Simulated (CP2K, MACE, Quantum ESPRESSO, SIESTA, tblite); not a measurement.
# Counterpoise by hand: twisted Janus MoSSe bilayer, 38.21° (42 atoms), CP2K double zeta, PBE+D3(BJ)

The cell holds 42 atoms (14 Mo, 14 S and 14 Se). Recipe: Janus MoSSe (a = 3.22 Å) under Janus MoSSe (a = 3.22 Å), bilayer, commensurate cell of 7 unit cells a layer, twist 38.21 deg; facing planes 3.23 Å apart; 14 Å of vacuum; layers as built, displaced by a Gaussian of 0.01 Å.

Calculated with CP2K 2026.2: PBE+D3(BJ); DZVP-MOLOPT-SR, GTH-PBE potentials, 600 Ry; k-points Γ. All runs use one cell and frozen positions; the face is 62.85 Å².

| run | free energy (eV) |
| --- | --- |
| whole cell | -33526.470 |
| lower part alone | -16762.276 |
| upper part alone | -16762.305 |
| lower part, with the upper part's basis functions | -16762.528 |
| upper part, with the lower part's basis functions | -16762.361 |

**Question.** Find the interaction energy per area with and without counterpoise, and the basis set superposition error of each part.

**Working.**

Uncorrected: -33526.470 − (-16762.276) − (-16762.305) = -1.889 eV, or -30.1 meV/Å².

The added functions change the lower part by -16762.528 − (-16762.276) = -0.252 eV and the upper part by -16762.361 − (-16762.305) = -0.056 eV, both downwards, as a larger basis should.

Counterpoise: -33526.470 − (-16762.528) − (-16762.361) = -1.581 eV, or -25.2 meV/Å².

A plane-wave run of the same three cells (Quantum ESPRESSO, PBE+D3(BJ); plane waves, SSSP efficiency, 45/360 Ry; k-points Γ), whose basis doesn't follow the atoms, gives -1.587 eV, or -25.3 meV/Å². The uncorrected value lies 4.8 meV/Å² from it and the corrected one 0.1, on the other side.

Limits: the two programs also differ in potentials, and the geometry isn't a DFT minimum.

Measured cost of this study's runs, whether or not they are used above (PBE+D3(BJ), MoSeS, k-mesh 1×1×1), on shared hosts:

| program | run | atoms | basis | hardware | runs | wall time |
| --- | --- | --- | --- | --- | --- | --- |
| Quantum ESPRESSO's pw.x | SCF | 42 | – | 2 MPI ranks of Arm Neoverse V1 | 1 | 5.3 min |
| Quantum ESPRESSO's pw.x | SCF | 21 | – | 2 MPI ranks of Arm Neoverse V1 | 2 | 3 to 3.1 min each |

[Hosts, paths, dates, database ids (printed as entryN), source tags and the programs' standing remarks are cut or masked in the printed files.]

[This study's Quantum ESPRESSO runs used version 7.5.]
